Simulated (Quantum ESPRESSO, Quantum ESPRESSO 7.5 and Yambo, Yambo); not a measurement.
# Beyond one shot: MgF2 (1T monolayer)

Wanted: G0W0 and self-consistent gaps of MgF2 (1T monolayer).

Method: PBE and many-body steps on it, plane waves, in Quantum ESPRESSO 7.5 and Yambo 5.3.0.

## (1) Set-up

The cell holds 3 atoms: 1 Mg and 2 F. Its edges and angles: a = 3.072 Å, b = 3.072 Å, c = 14.000 Å, α = 90.0°, β = 90.0°, γ = 120.0°. Vacuum lies along c.

The structure was relaxed with PBE. The runs that relaxed it are not among those shown.

## (2) Empty states on the mesh, 9×9×1 mesh, 65 bands

This step: Quantum ESPRESSO 7.5; DFT, PBE, plane waves, norm-conserving pseudopotentials.

The sums over transitions need many empty states on a uniform mesh; this step solves for them.

pw.in

```
&control
  calculation = 'nscf'
  prefix = 'x'
  outdir = 'o'
  pseudo_dir = 'pseudo'
/
&system
  ibrav = 0
  nat = 3
  ntyp = 2
  ecutwfc = 76.0
  nbnd = 65
  force_symmorphic = .true.
/
&electrons
  conv_thr = 1e-9
  electron_maxstep = 80
  diago_full_acc = .true.
  diago_thr_init = 5e-6
/
ATOMIC_SPECIES
  Mg 24.305 Mg.upf
  F 18.998 F.upf
CELL_PARAMETERS angstrom
  3.0721990747 0.0000000003 0.0000000000
  -1.5360995376 2.6606024441 0.0000000000
  0.0000000000 0.0000000000 14.0000000000
ATOMIC_POSITIONS crystal
  Mg 0.0000000000 0.0000000000 0.5000000000
  F 0.3333333333 0.6666666667 0.5681603242
  F 0.6666666667 0.3333333333 0.4318396758
K_POINTS automatic
  9 9 1 0 0 0
```

Started as:

```console
OMP_NUM_THREADS=1 mpirun -n 4 pw.x -nk 4 -in pw.in > pw.out
```

The log of the run:

```text
Program PWSCF v.7.5 starts

     This program is part of the open-source Quantum ESPRESSO suite
     for quantum simulation of materials; please cite
         "P. Giannozzi et al., J. Phys.:Condens. Matter 21 395502 (2009);
         "P. Giannozzi et al., J. Phys.:Condens. Matter 29 465901 (2017);
         "P. Giannozzi et al., J. Chem. Phys. 152 154105 (2020);
     in publications or presentations arising from this work. More details at

     Atomic positions and unit cell read from directory:
     o/x.save/

     Message from routine setup:
[...]
31.6405

          k =-0.0000 0.2566 0.0000 (  8606 PWs)   bands (ev):

[...]
27.4286  27.7749  28.3010  28.7058  29.1235  29.6175  29.9635  30.0052
    30.0549  30.7636  30.8235  30.9663  31.2814  31.6959  31.7716  32.7412
    33.3891

          k =-0.0000 0.3849 0.0000 (  8664 PWs)   bands (ev):

     [... further k-points ...]

     highest occupied, lowest unoccupied level (ev):    -6.4808    1.1433

     XML data file, pseudopotentials, collected wavefunctions

=------------------------------------------------------------------------------=
   JOB DONE.
=------------------------------------------------------------------------------=
```

It took 9.9 s on 4 MPI ranks of Arm Neoverse V2, shared host; peak memory 0.46 GiB.

Numbers from this step:

| Quantity | Value |
| --- | --- |
| gap | 7.624 eV |
| k of the valence top | 0.1111, 0.2222, 0 |
| k of the conduction bottom | 0, 0, 0 |
| least direct gap | 7.849 eV |
| k points computed | 12 |
| lowest point of the top converged band, above the valence top | 37.09 eV |

On this mesh the gap is 7.624 eV.

The density comes from a self-consistent run that is not shown.

## (3) Conversion and set-up

This step: Yambo 5.3.0; conversion and set-up on PBE, plane waves, norm-conserving pseudopotentials.

The states are converted to the many-body program's format and the q mesh is built.

Started as:

```console
(cd o/x.save; p2y > p2y.log; mv SAVE ../..); yambo > setup.log
```

The log of the run:

```text
 Yambo, version 5.3.0

 [02] CORE Variables Setup
 =========================

  [02.01] Unit cells
  ==================

  Cell kind             :  HCP
  Atoms in the cell     :  Mg  F
  number of Mg atoms    :  1
  number of F  atoms    :  2

  List of atomic masses
  Mass of Mg    :  24.30500
  Mass of F     :  18.99800

  List of atomic coordinates    : [cc]
  Mg1       :   0.00000   0.00000  13.22808  order 1
  F1       : -0.60524E-09   3.3519       15.031      order 2
  F2       :   2.90281   1.67594  11.42482  order 3

[...]
K/Q-points units:
 rlu = crystal or reduced units; cc = cartesian coordinates; iku = interal k-units

 Q [ 1]         [rlu]:  0.000000  0.000000  0.000000
 Q [ 2]         [rlu]:  0.21360E-16  0.11111       0.0000
 Q [ 3]         [rlu]:  0.42720E-16  0.22222       0.0000
[...]
Q [ 8]         [rlu]:  0.111111  0.333333  0.000000
 Q [ 9]         [rlu]:  0.111111  0.444444  0.000000
 Q [10]         [rlu]:  0.222222  0.222222  0.000000
 Q [11]         [rlu]:  0.222222  0.333333  0.000000
 Q [12]         [rlu]:  0.333333  0.333333  0.000000

  [03.01] X indexes
  =================

   [03.01.01] Sigma indexes
   ========================

 [06] Game Over & Game summary
```

## (4) G0W0

G0W0 replaces the xc potential by the self-energy, built once from these orbitals. Only a window of levels is corrected, while the sums run over the empty bands that the input names.

This step: G0W0 on PBE, plane waves, norm-conserving pseudopotentials.

gw1.in

```
HF_and_locXC
gw0
dyson
ppa
em1d
rim_cut
rim_w
RandQpts= 3000000
RandGvec= 100 RL
CUTGeo= "slab z"
RandGvecW= 9 RL
EXXRLvcs= 76 Ry
VXCRLvcs= 304 Ry
Chimod= "HARTREE"
% BndsRnXp
 1 | 65 |
%
NGsBlkXp= 8 Ry
% LongDrXp
 1 | 1 | 0 |
%
% GbndRnge
 1 | 65 |
%
DysSolver= "n"
ExtendOut
PPAPntXp= 27.21138 eV
% QPkrange
 1 | 12 | 7 | 17 |
%
```

Started as:

```console
OMP_NUM_THREADS=1 mpirun -n 4 yambo -F gw1.in -J gw1 -C gw1 > gw1.log
```

The log of the run:

```text
 Yambo, version 5.3.0

 [02] CORE Variables Setup
 =========================

  [... cell, symmetries and grids as in the set-up ...]

  [02.05] Energies & Occupations
  ==============================

  [X] === General ===
  [X] Electronic Temperature                        :  0.000000  0.000000 [eV K]
  [X] Bosonic    Temperature                        :  0.000000  0.000000 [eV K]
  [X] Finite Temperature mode                       : no
  [X] El. density                                   :  0.20973E+24 [cm-3]
  [X] Fermi Level                                   : -6.480783 [eV]

  [X] === Gaps and Widths ===
  [X] Conduction Band Min                           :  7.624131 [eV]
  [X] Valence Band Max                              :  0.000000 [eV]
  [X] Filled Bands                                  :  12
  [X] Empty Bands                                   :   13   65
  [X] Direct Gap                                    :  7.849246 [eV]
  [X] Direct Gap localized at k                     :  1
  [X] Indirect Gap                                  :  7.624131 [eV]
  [X] Indirect Gap between kpts                     :   7   1
  [X] Last valence band width                       :  0.264435 [eV]
  [X] 1st conduction band width                     :  6.246490 [eV]

 [03] Transferred momenta grid and indexing
 ==========================================

 IBZ Q-points                                      :  12
 BZ  Q-points                                      :   81

 K/Q-points units:
 rlu = crystal or reduced units; cc = cartesian coordinates; iku = interal k-units

 Q [ 1]         [rlu]:  0.000000  0.000000  0.000000
 Q [ 2]         [rlu]:  0.21360E-16  0.11111       0.0000
 Q [ 3]         [rlu]:  0.42720E-16  0.22222       0.0000
 Q [ 4]         [rlu]:  0.64080E-16  0.33333       0.0000
 Q [ 5]         [rlu]:  0.85440E-16  0.44444       0.0000
 Q [ 6]         [rlu]:  0.111111  0.111111  0.000000
 Q [ 7]         [rlu]:  0.111111  0.222222  0.000000
 Q [ 8]         [rlu]:  0.111111  0.333333  0.000000
 Q [ 9]         [rlu]:  0.111111  0.444444  0.000000
 Q [10]         [rlu]:  0.222222  0.222222  0.000000
 Q [11]         [rlu]:  0.222222  0.333333  0.000000
 Q [12]         [rlu]:  0.333333  0.333333  0.000000

 [04] Coloumb potential Random Integration (RIM)
 ===============================================

 Performing RIM of v_slab

  [04.01] RIM initialization
  ==========================

  * Diagonal components only detected *

  8 x (sBL volume)        :  0.031724 [a.u.]
  sBZ random points       :  3000000
  Points outside the sBZ  :  24000829
  RL volume               :  0.321207 [a.u.]
  Integrated volume       :  0.321196 [a.u.]

  [04.02] RIM integrals
  =====================

  Gamma point sphere radius             :  0.032603 [a.u.]
  Points outside the sphere             :  2398884
  [Int_sBZ(q=0) 1/q^2]*(Vol_sBZ)^(-1/3) =:  7.285841
                                 should be <:  7.795600

  Summary of Coulomb integrals for non-metallic bands |Q|[au] RIM/Bare

  Q [1] 0.100000E-4 0.934609 * Q [2] 0.138854 0.915520
  Q [6] 0.240502 0.995048 * Q [3] 0.277708 1.004072
  Q [7] 0.367373 1.010918 * Q [4] 0.416562 1.010902
  Q [10] 0.481004 1.009718 * Q [8] 0.500645 1.009284
  Q [5] 0.555416 1.008050 * Q [11] 0.605251 1.007006
  Q [9] 0.636309 1.006433 * Q [12] 0.721507 1.005101
  Non-periodic chartesian directions : none
  Optical renormalization            :  26.45617 [au]
  Polarizability dimension           : length

 [05] Coloumb potential CutOffslab
 =================================

 Cut directionsZ
 Slab Cutoff:Z
 Symmetry test passed : yes

 [06] Dipoles
 ============

  [06.01] Setup: observables and procedures
  =========================================

 [07] Dynamic Dielectric Matrix (PPA)
 ====================================

 [WR./gw1//ndb.pp]---------------------------------------------------------------
  Brillouin Zone Q/K grids (IBZ/BZ)                :   12   81   12   81
  RL vectors                                       :  10741 [WF]
[...]
<11|nlXC|11> = -30.54677 -0.24202E-17 <11|lXC|11> = -22.86580 -0.37763E-15
 <12|nlXC|12> = -29.48267 -0.13983E-16 <12|lXC|12> = -21.69977  0.37763E-15
[...]
Corrections @ K [2] :  [eV]
[...]
Corrections @ K [3] :  [eV]
[...]
Corrections @ K [4] :  [eV]
[...]
Corrections @ K [5] :  [eV]
[...]
[... 6 further k-points ...]
  Corrections @ K [12] :  [eV]
[...]
<15|nlXC|15> = -5.830013 -0.41398E-18 <15|lXC|15> = -10.91034 -0.14161E-15
 <16|nlXC|16> = -3.318110 -0.10961E-18 <16|lXC|16> = -7.431930  0.23602E-16
 <17|nlXC|17> = -1.452271  0.77043E-19 <17|lXC|17> = -4.402244  0.70806E-16

  [08.01] Hartree-Fock occupations report
  =======================================

  [Hartree-Fock] === General ===
  [Hartree-Fock] Electronic Temperature             :  0.000000  0.000000 [eV K]
  [Hartree-Fock] Bosonic    Temperature             :  0.000000  0.000000 [eV K]
  [Hartree-Fock] Finite Temperature mode            : no
  [Hartree-Fock] El. density                        :  0.20973E+24 [cm-3]
  [Hartree-Fock] Fermi Level                        : -6.480783 [eV]

  [Hartree-Fock] === Gaps and Widths ===
  [Hartree-Fock] Conduction Band Min                :  11.50024 [eV]
  [Hartree-Fock] Valence Band Max                   : -7.810243 [eV]
  [Hartree-Fock] Filled Bands                       :  12
  [Hartree-Fock] Empty Bands                        :   13   65
  [Hartree-Fock] Direct Gap                         :  19.50825 [eV]
  [Hartree-Fock] Direct Gap localized at k          :  1
  [Hartree-Fock] Indirect Gap                       :  19.31048 [eV]
  [Hartree-Fock] Indirect Gap between kpts          :  3  1
  [Hartree-Fock] Last valence band width            :  0.365627 [eV]
  [Hartree-Fock] 1st conduction band width          :  7.535927 [eV]

 [09] Dyson equation: Newton solver
 ==================================

  [09.01] RIM-W interpolation
  ===========================

  [WARNING] RIM-W works only for 2D semiconductors with slab cutoff
  Found compatible q grid: 2D
  q_min[ 1 ]:  0.11111      0.39148E-11   0.0000     [rlu]
   0.111111  0.055556  0.000000 [iku]
  q_min[ 2 ]:  0.94594E-12  0.11111       0.0000     [rlu]
  -0.11583E-10  0.11111       0.0000     [iku]
  G-vectors :   9
  G-vectors loaded:   61
  Number of interpolated frequencies:  2

  Evaluating coefficients q = 0
  Evaluating coefficients q = 0

  [09.02] RIM-W integrals
  =======================

  8 x (sBL volume)        :  0.031724 [a.u.]
  sBZ random points       :  3000000
  Points outside the sBZ  :  24000829
  RL volume               :  0.321207 [a.u.]
  Integrated volume       :  0.321196 [a.u.]

  [09.03] RIM integrals
  =====================

  Comparison between head Wc = W - v averages: < Wc > [au] RIM-W/RIM

   < -Wc [Q = 1] > 0.459880E-2 0.211884E-5 * < -Wc [Q = 2] > 0.001616 0.001589
   < -Wc [Q = 3] > 0.424597E-3 0.420574E-3 * < -Wc [Q = 4] > 0.167104E-3 0.166002E-3
   < -Wc [Q = 5] > 0.815216E-4 0.811583E-4 * < -Wc [Q = 6] > 0.576295E-3 0.571249E-3
   < -Wc [Q = 7] > 0.225668E-3 0.224200E-3 * < -Wc [Q = 8] > 0.106576E-3 0.106109E-3
   < -Wc [Q = 9] > 0.572566E-4 0.570984E-4 * < -Wc [Q = 10] > 0.118220E-3 0.117741E-3
   < -Wc [Q = 11] > 0.659454E-4 0.657870E-4 * < -Wc [Q = 12] > 0.412406E-4 0.411975E-4

  Comparison between head Wc = W - v averages: < Wc > [au] RIM-W/RIM

   < -Wc [G = 1,G`=0] > 0.459880E-2 0.211884E-5 * < -Wc [G = 2,G`=0] >-0.490276E-3  0.00000
   < -Wc [G = 3,G`=0] >-0.490264E-3  0.00000 * < -Wc [G = 4,G`=0] > 0.216492E-4  0.00000
   < -Wc [G = 5,G`=0] > 0.216480E-4  0.00000 * < -Wc [G = 6,G`=0] > 0.897500E-6  0.00000
   < -Wc [G = 7,G`=0] > 0.899597E-6  0.00000 * < -Wc [G = 8,G`=0] >-0.343275E-5  0.00000
   < -Wc [G = 9,G`=0] >-0.343291E-5  0.00000

 [10] G0W0 (W PPA)
 =================

 [  GW  ] Bands range     :    1   65
 [GW/PPA] G damping       :  0.100000 [eV]

 QP @ state[ 1 ] K range:   1  12
 QP @ state[ 1 ] b range:   7  17

  Sc/G bands                                       :    1   65
  Sc/G damping                                     :  0.100000 ev
  Sc bands terminator                              : no
  Sx RL components                                 :   8533

  QP @ state[ 1 ] K range                          :   1  12
  QP @ state[ 1 ] b range                          :   7  17
  GF energies kind                                 : Perdew, Burke & Ernzerhof(X)+Perdew, Burke & Ernzerhof(C)
  GF WF`s kind                                     : Perdew, Burke & Ernzerhof(X)+Perdew, Burke & Ernzerhof(C)
  Xs energies kind                                 : Perdew, Burke & Ernzerhof(X)+Perdew, Burke & Ernzerhof(C)
  Xs WF`s kind                                     : Perdew, Burke & Ernzerhof(X)+Perdew, Burke & Ernzerhof(C)

 [14] Game Over & Game summary
```

This step gave:

- G0W0 gap on the mesh: 12.81 eV
- starting gap on the mesh: 7.624 eV
- k of the valence top: 0, 0.2222, 0
- k of the conduction bottom: 0, 0, 0
- least direct G0W0 gap on the computed points: 13.11 eV
- Z at the valence top: 0.8444
- Z at the conduction bottom: 0.9289

The gap on the mesh goes from 7.62 eV to 12.81 eV, a correction of +5.18 eV.

(Continued in part 2 of 2.)

[Paths, hosts, dates, memory and timing lines, banners, echoed tables and standing remarks are left out of the program output.]

[Logs are printed without paths, hosts, clocks, repeated set-up lines and the standing remarks that a program may print on its own settings, such as how far it seeks lower states.]

[Runs of the session that timed out or met a known fault of the program may be left out.]

[Hosts, paths, dates, database ids (printed as entryN), source tags and the programs' standing remarks are cut or masked in the printed files.]
